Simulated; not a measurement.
# Zr(0001) / 5.0 Å / 5 layers Hf(0001) / 4.5 Å / Zr(0001) under bias

How does Zr(0001) / 5.0 Å / 5 layers Hf(0001) / 4.5 Å / Zr(0001) conduct as the bias rises, and where does the voltage fall?

Main program and level: unnamed code; plane-wave DFT, PBE, PAW files; density and current solved under bias between two reservoirs (Landauer), atoms on ideal sites; PAW set soft_1.

**1. Starting point**

The cell holds 25 atoms: 20 Zr and 5 Hf. Its edges and angles: a = 3.232 Å, b = 3.232 Å, c = 79.719 Å, α = 90.0°, β = 90.0°, γ = 120.0°. It derives from Zr and Hf. Regions: left lead, 10 atoms (10 Zr); right lead, 10 atoms (10 Zr); film, 5 atoms (5 Hf). Vacuum lies along c.

**2. With a voltage probe of 25 meV**

The density is solved on a 7×7 mesh with one point along the slab's normal, since vacuum closes the cell; the transmission takes a finer 14×14 mesh, because tunnelling weighs small parts of the zone. The current is taken at 300 K, and the energy step of 0.036 eV resolves that Fermi function; the density is filled with the wider smearing of 0.1 eV, which the coarser mesh needs. The outer part of each lead acts as a reservoir. The middle film gets a voltage probe: a level width of 0.025 eV and a Fermi level of its own, at which no net current enters it.

input.yaml reads:

```yaml
crystal:
  lattice:
    - [3.232, 0.0, 0.0]
    - [-1.616, 2.798994105, 0.0]
    - [0.0, 0.0, 79.71884093]
  atoms:
    - { symbol: Zr, position: [0.3333333333, 0.6666666667, 0.0878086023] }
    - { symbol: Zr, position: [0.6666666667, 0.3333333333, 0.1200908077] }
    - { symbol: Zr, position: [0.3333333333, 0.6666666667, 0.1523730132] }
    - { symbol: Zr, position: [0.6666666667, 0.3333333333, 0.1846552186] }
    - { symbol: Zr, position: [0.3333333333, 0.6666666667, 0.2169374241] }
    - { symbol: Zr, position: [0.6666666667, 0.3333333333, 0.2492196295] }
    - { symbol: Zr, position: [0.3333333333, 0.6666666667, 0.2815018349] }
    - { symbol: Zr, position: [0.6666666667, 0.3333333333, 0.3137840404] }
    - { symbol: Zr, position: [0.3333333333, 0.6666666667, 0.3460662458] }
    - { symbol: Zr, position: [0.6666666667, 0.3333333333, 0.3783484512] }
    - { symbol: Hf, position: [0.3333333333, 0.6666666667, 0.4410688815] }
    - { symbol: Hf, position: [0.6666666667, 0.3333333333, 0.4721024515] }
    - { symbol: Hf, position: [0.3333333333, 0.6666666667, 0.5031360215] }
    - { symbol: Hf, position: [0.6666666667, 0.3333333333, 0.5341695915] }
    - { symbol: Hf, position: [0.3333333333, 0.6666666667, 0.5652031616] }
    - { symbol: Zr, position: [0.6666666667, 0.3333333333, 0.6216515488] }
    - { symbol: Zr, position: [0.3333333333, 0.6666666667, 0.6539337542] }
    - { symbol: Zr, position: [0.6666666667, 0.3333333333, 0.6862159596] }
    - { symbol: Zr, position: [0.3333333333, 0.6666666667, 0.7184981651] }
    - { symbol: Zr, position: [0.6666666667, 0.3333333333, 0.7507803705] }
    - { symbol: Zr, position: [0.3333333333, 0.6666666667, 0.7830625759] }
    - { symbol: Zr, position: [0.6666666667, 0.3333333333, 0.8153447814] }
    - { symbol: Zr, position: [0.3333333333, 0.6666666667, 0.8476269868] }
    - { symbol: Zr, position: [0.6666666667, 0.3333333333, 0.8799091923] }
    - { symbol: Zr, position: [0.3333333333, 0.6666666667, 0.9121913977] }
kpoints:
  mp_grid: { grid: [7, 7, 1] }
hamiltonian:
  xc: pbe
  pseudopotentials: { kind: paw, paw: { folder: soft_1 } }
scf:
  occupations: { method: fermi_dirac, width: 0.1 }
  max_iter: 80
output:
  current_voltage:
    leads: [[4, 6], [19, 21]]
    bias: [0.5]
    kmesh: [14, 14]
    de: 0.036
    electrode_ends: [9, 15]
    voltage_probe: { sites: [10, 14], broadening: 0.025 }
  write_potential: true
  write_density: true
  volumetric_format: npy
```

The run is started by

```
$ dft run input.yaml --threads 4 --pin off --max-ram 15360MiB --backend cpu --events-out ev --progress --plain --runs-dir out
```

Numbers of over 12 decimals in the logs are rounded to 6 here.

Output:

```text
Engine: dft, aarch64-unknown-linux-gnu
Pseudopotentials: kind: paw
Pseudopotential: Zr, paw, valence charge 12, recommended cutoff 420 eV (normal), soft_1/Zr.paw
Pseudopotential: Hf, paw, valence charge 26, recommended cutoff 420 eV (normal), soft_1/Hf.paw
Functional definition: PBE
  parameter kappa = 0.804
  parameter beta = 0.066725
  exchange = pbe_x(kappa = kappa, mu = beta*pi^2/3)
  correlation = pbe_c(beta = beta)
Crystal: 25 atoms, lattice volume = 721.164 Å³
Basis set: ecut = 420 eV, 14355 PW (Γ)
Bands: 222, of which v1, the nominal top of the filled ones, is band 185 counted from 1 (184 counted from 0)
Symmetry: 6 space group operations
Space group: P3m1 (ITA 156), of the structure as read, at distance tolerance 9.0e-5 Å
k-points: 8 of 49 (time reversal used)
Non-local potential: Zr, projectors of the file, l = 0: 3, l = 1: 2, l = 2: 2, l = 3: 1
Non-local potential: Hf, projectors of the file, l = 0: 3, l = 1: 2, l = 2: 2, l = 3: 3
PAW form: soft (Blöchl's): semilocal exchange-correlation on the pseudo side does not see the compensation charge
PAW one-centre angular grid: Zr, 590 points (default); XC on 64 Gauss nodes
PAW one-centre angular grid: Hf, 590 points (default); XC on 64 Gauss nodes
Initial wavefunctions: pseudopotential atomic-orbital guess
Functional: x = pbe(κ = 0.804, μ = 0.219515), c = pbe(β = 0.066725)
SCF iter   1: F=—  HF=-162294.886734 eV  |F-HF|=—  |Δ(HF+E_count)|=         —  Δρ=4.00e-2  dr2=1.59e3  ethr=3.10e-3  ⟨swp⟩=9.0  Hψ=6841  notcnv=0
preconditioner: auto → LDOS  [metal: Δε(μ)=0.019 eV  Ē_g=6.321 eV  σ=0.100 eV  W_gap=0.05  n_scr=210 (ndim 8)  ℏωp=18.0 eV  f_vac=0.140  D(μ)=38.03/eV (n_scr^D=396)  β→1.0]
SCF iter   2: F=—  HF=-162290.499264 eV  |F-HF|=—  |Δ(HF+E_count)|=    4.39e0  Δρ=3.38e-2  dr2=4.54e2  ethr=3.10e-3  ⟨swp⟩=8.1  Hψ=5619  notcnv=0
SCF iter   3: F=—  HF=-162283.892836 eV  |F-HF|=—  |Δ(HF+E_count)|=    6.61e0  Δρ=9.56e-3  dr2=1.14e1  ethr=3.10e-3  ⟨swp⟩=5.8  Hψ=4506  notcnv=0
SCF iter   4: F=—  HF=-162283.535139 eV  |F-HF|=—  |Δ(HF+E_count)|=   3.58e-1  Δρ=3.40e-3  dr2=2.36e0  ethr=3.08e-3  ⟨swp⟩=3.1  Hψ=2473  notcnv=0
SCF iter   5: F=—  HF=-162283.539855 eV  |F-HF|=—  |Δ(HF+E_count)|=   4.72e-3  Δρ=1.61e-3  dr2=1.14e-1  ethr=6.37e-4  ⟨swp⟩=2.0  Hψ=2155  notcnv=0
SCF iter   6: F=—  HF=-162283.526784 eV  |F-HF|=—  |Δ(HF+E_count)|=   1.31e-2  Δρ=6.93e-4  dr2=1.44e-1  ethr=3.08e-5  ⟨swp⟩=2.2  Hψ=3285  notcnv=0
SCF iter   7: F=—  HF=-162283.525914 eV  |F-HF|=—  |Δ(HF+E_count)|=   8.70e-4  Δρ=3.05e-4  dr2=2.23e-2  ethr=3.08e-5  ⟨swp⟩=1.2  Hψ=1780  notcnv=0
SCF iter   8: F=—  HF=-162283.526019 eV  |F-HF|=—  |Δ(HF+E_count)|=   1.05e-4  Δρ=1.14e-4  dr2=1.08e-3  ethr=6.03e-6  ⟨swp⟩=2.2  Hψ=2418  notcnv=0
SCF iter   9: F=—  HF=-162283.526012 eV  |F-HF|=—  |Δ(HF+E_count)|=   6.96e-6  Δρ=5.17e-5  dr2=4.11e-4  ethr=2.93e-7  ⟨swp⟩=3.4  Hψ=4083  notcnv=0
SCF iter  10: F=—  HF=-162283.526022 eV  |F-HF|=—  |Δ(HF+E_count)|=   9.60e-6  Δρ=2.74e-5  dr2=2.54e-4  ethr=1.11e-7  ⟨swp⟩=7.6  Hψ=3445  notcnv=1
SCF iter  11: F=—  HF=-162283.526024 eV  |F-HF|=—  |Δ(HF+E_count)|=   1.70e-6  Δρ=9.37e-6  dr2=8.64e-6  ethr=6.87e-8  ⟨swp⟩=1.6  Hψ=2235  notcnv=0
SCF iter  12: F=—  HF=-162283.525905 eV  |F-HF|=—  |Δ(HF+E_count)|=   1.18e-4  Δρ=4.66e-6  dr2=1.25e-6  ethr=2.33e-9  ⟨swp⟩=3.9  Hψ=3452  notcnv=0
SCF iter  13: F=-162283.525906 eV  HF=-162283.525906 eV  |F-HF|=7.82e-8  |Δ(HF+E_count)|=   4.09e-7  Δρ=1.68e-6  dr2=9.23e-8  ethr=2.70e-11  ⟨swp⟩=31.8  Hψ=14216  notcnv=0
SCF 1 converged in 13 iterations: F = -162283.525906 eV  dr2 = 9.23e-8
  greatest PAW one-centre occupation: 0.999 electrons in one spin orbital (limit 2), on the Hf atom at site 10 (counted from 0), in its partial waves of l = 0
bias +0 V, iteration  1: dr2 2.98e-1 eV, mean Fermi level 11.0827 eV
bias +0 V, iteration  2: dr2 2.88e-3 eV, mean Fermi level 11.0837 eV
bias +0 V, iteration  3: dr2 4.39e-4 eV, mean Fermi level 11.0847 eV
bias +0 V, iteration  4: dr2 2.07e-4 eV, mean Fermi level 11.0851 eV
bias +0 V, iteration  5: dr2 1.00e-5 eV, mean Fermi level 11.0852 eV
bias +0 V, iteration  6: dr2 4.31e-6 eV, mean Fermi level 11.0853 eV
bias +0 V, iteration  7: dr2 5.29e-7 eV, mean Fermi level 11.0854 eV
bias +0 V, iteration  8: dr2 2.33e-8 eV, mean Fermi level 11.0855 eV
transmission: 142 of 1392 steps passed
transmission: 282 of 1392 steps passed
[...]
transmission: 1392 of 1392 steps passed
bias +0.5 V, iteration  1: dr2 1.02e3 eV, mean Fermi level 11.0587 eV
bias +0.5 V, iteration  2: dr2 1.37e2 eV, mean Fermi level 11.0955 eV
bias +0.5 V, iteration  3: dr2 7.07e0 eV, mean Fermi level 11.0964 eV
bias +0.5 V, iteration  4: dr2 3.61e-2 eV, mean Fermi level 11.0976 eV
bias +0.5 V, iteration  5: dr2 3.32e-3 eV, mean Fermi level 11.0979 eV
bias +0.5 V, iteration  6: dr2 6.45e-4 eV, mean Fermi level 11.0980 eV
bias +0.5 V, iteration  7: dr2 9.68e-5 eV, mean Fermi level 11.0981 eV
bias +0.5 V, iteration  8: dr2 3.52e-5 eV, mean Fermi level 11.0981 eV
bias +0.5 V, iteration  9: dr2 1.56e-6 eV, mean Fermi level 11.0981 eV
bias +0.5 V, iteration 10: dr2 3.55e-7 eV, mean Fermi level 11.0982 eV
bias +0.5 V, iteration 11: dr2 6.86e-9 eV, mean Fermi level 11.0982 eV
transmission: 140 of 1392 steps passed
transmission: 279 of 1392 steps passed
[...]
transmission: 1392 of 1392 steps passed
bias +0.5 V, iteration  1: dr2 3.35e-1 eV, mean Fermi level 11.0948 eV
bias +0.5 V, iteration  2: dr2 3.30e-2 eV, mean Fermi level 11.0944 eV
bias +0.5 V, iteration  3: dr2 1.98e-3 eV, mean Fermi level 11.0946 eV
bias +0.5 V, iteration  4: dr2 1.34e-4 eV, mean Fermi level 11.0945 eV
bias +0.5 V, iteration  5: dr2 3.34e-6 eV, mean Fermi level 11.0945 eV
bias +0.5 V, iteration  6: dr2 7.09e-7 eV, mean Fermi level 11.0945 eV
bias +0.5 V, iteration  7: dr2 7.57e-8 eV, mean Fermi level 11.0945 eV
transmission: 140 of 1392 steps passed
transmission: 279 of 1392 steps passed
[...]
transmission: 1392 of 1392 steps passed
bias +0.5 V, iteration  1: dr2 1.09e-1 eV, mean Fermi level 11.0964 eV
bias +0.5 V, iteration  2: dr2 1.08e-2 eV, mean Fermi level 11.0966 eV
bias +0.5 V, iteration  3: dr2 8.18e-4 eV, mean Fermi level 11.0965 eV
bias +0.5 V, iteration  4: dr2 4.55e-5 eV, mean Fermi level 11.0966 eV
bias +0.5 V, iteration  5: dr2 1.20e-6 eV, mean Fermi level 11.0966 eV
bias +0.5 V, iteration  6: dr2 4.92e-7 eV, mean Fermi level 11.0966 eV
bias +0.5 V, iteration  7: dr2 6.78e-8 eV, mean Fermi level 11.0966 eV
transmission: 140 of 1392 steps passed
transmission: 279 of 1392 steps passed
[...]
transmission: 1392 of 1392 steps passed
WARN: The input density's exchange-correlation potential varies sharply where the density is thin. Do not read a vacuum level from v_tot or v_xc, or from such a field of the output density. On a cell that repeats whose density bears no net charge and no dipole along the vacuum's axis use v_es (v_loc + v_h of the components); under efield.dipole_correction with no amplitude use v_es + v_field, which holds any external [...]
SCF converged after 13 iterations
Free energy (F): -162283.525906 eV
Harris-Foulkes:  -162283.525906 eV  (|F-HF|=7.82e-8)
Internal energy: -162282.410528 eV  (E = F + TS)
E sigma→0 (E₀):  -162282.968217 eV
Entropy (-TS):   -1.115378 eV (-44.615 meV/atom)
Fermi energy:    11.088191 eV
--- Per-component energies (eV) ---
  E_band       = -3610.819580
  E_kinetic    = 8341.046215
  E_local      = -1008602.560183  (includes V_loc(G=0)·N_el)
  E_nonlocal   = 1791.528730
  E_hartree    = 500970.927978
  E_xc         = -4413.627474
  E_vxc        = -4912.391705  (∫ρ·V_xc dr)
  E_paw        = -97757.642661  (= ΣΔE_a)
  E_vpaw       = -2170.455230  (= ΣTr[D̂ρ^β])
  E_aug_tail   = -0.000101  (compensation charges beyond the density's cutoff)
  E_ewald      = 437387.916967
  E_smearing   = -1.115378  (= −TS)
  E_closure    = 0.000000  (closes the sum)
  Σ components = -162283.525906   (vs F -162283.525906, Δ=0.00e0)
--- Band table (eV; the first three rows and the last of 8) ---
  k-point 0: bands = [... 181 lower, 11.7934, 11.7937, 11.7937, 11.8544, 11.8655, 11.8655, 11.8677, 11.8682, ... 33 higher]
  k-point 1: bands = [... 181 lower, 11.2423, 11.3418, 11.3588, 11.3616, 11.4263, 11.4290, 11.4492, 11.5657, ... 33 higher]
  k-point 2: bands = [... 181 lower, 10.6237, 10.7657, 10.8511, 11.0328, 11.0329, 11.1567, 11.2109, 11.3581, ... 33 higher]
  k-point 7: bands = [... 181 lower, 10.4293, 10.7753, 10.8372, 10.8559, 10.8920, 10.9407, 10.9447, 10.9785, ... 33 higher]
--- Current–voltage curve ---
  leads      : [4, 6] from 7.00 to 30.16 and [19, 21] from 49.56 to 72.72 Å, reservoirs outside 21.74 and 57.98
  electrodes : end at 30.16 and 49.56 Å
  density    : 368 bands, filled at a thermal energy of 1.000e-1 eV; current at 300 K
  bias (V)   current (A)   every other point   every other energy   edges, levels   drop (V)   electrons moved   misfit (meV)   iterations
        +0      0.0000e0            0.0000e0             0.0000e0        0.0000e0     +0.000            0.00e0           45.4   8
      +0.5     1.8476e-6           1.9325e-6            1.8465e-6       1.6845e-7     +0.457           2.29e-3           55.9   25
  At 0 V the conductance is 4.1500e-6 S, 4.5875e13 S/m².
```

It took 24 min on 4 threads of Arm Neoverse V1, shared host; peak memory 5.7 GiB; 83 min of CPU time.

In the SCF lines HF is the Harris–Foulkes energy and dr2 the Hartree energy of the density residual, in eV; the loop may stop once dr2 is under the threshold and the program's other checks hold. Hψ counts applications of the Hamiltonian.

This step gave:

```yaml
free_energy: -162283.5259 eV
energy_at_zero_smearing: -162282.9682 eV
fermi_energy: 11.09 eV
conductance_at_0_v: 4.59e13 S/m²
conductance_at_0_v_per_cell: 0.05356 G₀
current_at_0p5_v: 1.85e-6 A
voltage_drop_at_0p5_v: 0.4569 V
cell_area: 9.046 Å²
i_v_at_the_lowest_positive_bias_per_cell: 0.04769 G₀
```

Cell area 9.046 Å². Current through one cell, I against bias:

| bias (V) | current through one cell, I (μA) |
| --- | --- |
| 0.000 | 0 |
| 0.500 | 1.85 |

Curves for up to five of the biases; the window between the two Fermi levels is ±V/2. Table of transmission per spin, zone mean by energy, zero at the mean Fermi level; read off at these points:

| energy (eV) | 0 V | 0.5 V |
| --- | --- | --- |
| -0.540 | - | 0.0226 |
| -0.504 | - | 0.0226 |
| -0.468 | - | 0.0165 |
| -0.432 | - | 0.00944 |
| -0.396 | - | 0.0116 |
| -0.360 | - | 0.00635 |
| -0.324 | - | 0.00768 |
| -0.288 | 0.0114 | 0.0103 |
| -0.252 | 0.0208 | 0.00713 |
| -0.216 | 0.0212 | 0.00465 |
| -0.180 | 0.0119 | 0.00537 |
| -0.144 | 0.0180 | 0.00765 |
| -0.108 | 0.0178 | 0.00417 |
| -0.072 | 0.0232 | 0.00397 |
| -0.036 | 0.0259 | 0.00432 |
| 0.000 | 0.0259 | 0.00356 |
| 0.036 | 0.0418 | 0.00839 |
| 0.072 | 0.0353 | 0.0143 |
| 0.108 | 0.0290 | 0.0152 |
| 0.144 | 0.0512 | 0.0172 |
| 0.180 | 0.0648 | 0.0198 |
| 0.216 | 0.0531 | 0.0188 |
| 0.252 | 0.0540 | 0.0244 |
| 0.288 | 0.0596 | 0.0330 |
| 0.324 | - | 0.0267 |
| 0.360 | - | 0.0179 |
| 0.396 | - | 0.0220 |
| 0.432 | - | 0.0304 |
| 0.468 | - | 0.0430 |
| 0.504 | - | 0.0381 |
| 0.540 | - | 0.0416 |

Open channels of the leads at 0 V, zone mean against energy, zero at the Fermi level:

```csv
energy (eV),channels left,channels right
-0.288,0.383,0.383
-0.252,0.383,0.383
-0.216,0.444,0.444
-0.180,0.490,0.490
-0.144,0.612,0.612
-0.108,0.490,0.490
-0.072,0.459,0.490
-0.036,0.490,0.490
0.000,0.551,0.551
0.036,0.704,0.704
0.072,0.832,0.837
0.108,0.837,0.837
0.144,1.02,1.02
0.180,1.14,1.14
0.216,1.33,1.33
0.252,1.27,1.27
0.288,1.23,1.23
```

The Hartree potential energy less that at 0 V, planar mean, 0.5 V by z:

```
z (Å)  Hartree potential energy less that at 0 V, planar mean, 0.5 V (eV)
  0.0                                                             0.00869
  2.5                                                               0.146
  5.0                                                               0.262
  7.5                                                               0.261
 10.0                                                               0.261
 12.5                                                               0.260
 15.0                                                               0.258
 17.5                                                               0.254
 20.0                                                               0.248
 22.5                                                               0.239
 25.0                                                               0.233
 27.5                                                               0.222
 30.0                                                               0.227
 32.5                                                               0.102
 35.0                                                              0.0174
 37.5                                                             0.00640
 40.0                                                             -0.0671
 42.5                                                             -0.0887
 45.0                                                              -0.113
 47.5                                                              -0.171
 50.0                                                              -0.196
 52.5                                                              -0.202
 55.0                                                              -0.213
 57.5                                                              -0.216
 60.0                                                              -0.221
 62.5                                                              -0.231
 65.0                                                              -0.236
 67.5                                                              -0.238
 70.0                                                              -0.238
 72.5                                                              -0.239
 75.0                                                              -0.234
 77.5                                                              -0.113
```

The biased cycles converged, and the potential of a lead differs from one period to the next by at most 56 meV, more than the few hundredths of an eV wanted.

By hand: at 0.5 V the transmission averages 0.00980 per spin between −V/2 and V/2, so I ≈ G0 T V = 7.748×10⁻⁵ S × 0.00980 × 0.5 V = 3.8e-7 A, against 1.8e-6 A from the program's sum. The listed transmission is the coherent part alone; the rest of the current passes by way of the voltage probe.

(Part 1 of 2 ends here.)

[Logs are printed without paths, hosts, clocks, repeated set-up lines and the standing remarks that a program may print on its own settings, such as how far it seeks lower states.]

[Hosts, paths, dates, database ids (printed as entryN), source tags and the programs' standing remarks are cut or masked in the printed files.]
